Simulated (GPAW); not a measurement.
# one Ru atom in a W chain: current against bias, fitted and tested on a withheld row

System: one Ru atom in a W chain, 14 W and 1 Ru in the cell. Cell as run: a = 9.000, b = 9.000, c = 33.721 Å, angles 90.0, 90.0, 90.0°, 15 atoms. From the study “Conductance along a series: segments of Ru in a W chain”.

Method: GPAW LCAO, PAW setups; Landauer transmission from Green's functions with principal layers (ASE), zero bias; GPAW LCAO, PAW setups; Landauer transmission from Green's functions with principal layers (ASE), zero bias (GPAW 26.7.0). Settings shared by all rows: foreign atoms 1, DZP basis, RPBE, grid spacing 0.2 Å, smearing width 0.1 eV, energies (-3, 3, 0.075) eV, broadening 0.0001 eV, 10 k-points along the leads, period 11.25 Å, temperature 200 K. The geometry was built from estimated bond lengths and not relaxed, so the numbers describe this model structure. The run had no spin polarisation, so a magnetic state, which chains and small molecules with open shells often have, wasn't tested. Spin-orbit coupling is left out, which matters for the heavy atoms here. The currents use the zero-bias T(E) throughout, which holds only while the bias is small against the distance to the nearest feature.

Current through one cell, from the zero-bias transmission, 1. The runs together.

The table, with one value held back:

| bias (V) | current (μA) |
| --- | --- |
| 0.1 | 38.5 |
| 0.2 | 76.8 |
| 0.5 | ? |
| 1 | 368.4 |
| 1.5 | 525.8 |
| 2 | 667.0 |

**Question.** Choose a law, fit it, and give the withheld current (bias = 0.5 V).

**Law.** With a transmission fixed at zero bias and a window split evenly, the current is odd in the bias: the first term is the conductance and the next ones follow the change of the transmission across the window. In symbols, I = c1 V + c3 V³ + c5 V⁵, with current in μA.

**Fit.** Least squares on 5 rows gives c1 = 385.781, c3 = -18.964 and c5 = 1.4732.

| bias (V) | computed | fit | computed − fit |
| --- | --- | --- | --- |
| 0.1 | 38.5 | 38.56 | -0.06 |
| 0.2 | 76.8 | 77.00 | -0.20 |
| 1 | 368.4 | 368.29 | 0.11 |
| 1.5 | 525.8 | 525.86 | -0.06 |
| 2 | 667.0 | 666.99 | 0.01 |

In this fit the linear term is a conductance of 4.98 G₀ (G₀ = 77.48 μS).

**Prediction.** At bias = 0.5 V the law predicts 190.57 μA. The computed value is 190.2 μA, 0.37 below the prediction (0.2 % of it). The row lies between fitted rows, so this is an interpolation. The miss is 3.3 times the rms residual of the fit, 0.11.

Measured cost: 3.2 min on 1 thread of Arm Neoverse V2, shared host (GPAW, transmission, RPBE, LCAO, RuW14, 15 atoms, k-mesh 1×1×3, basis dzp, transverse mesh 1×1).

[Hosts, paths, dates, database ids (printed as entryN), source tags and the programs' standing remarks are cut or masked in the printed files.]
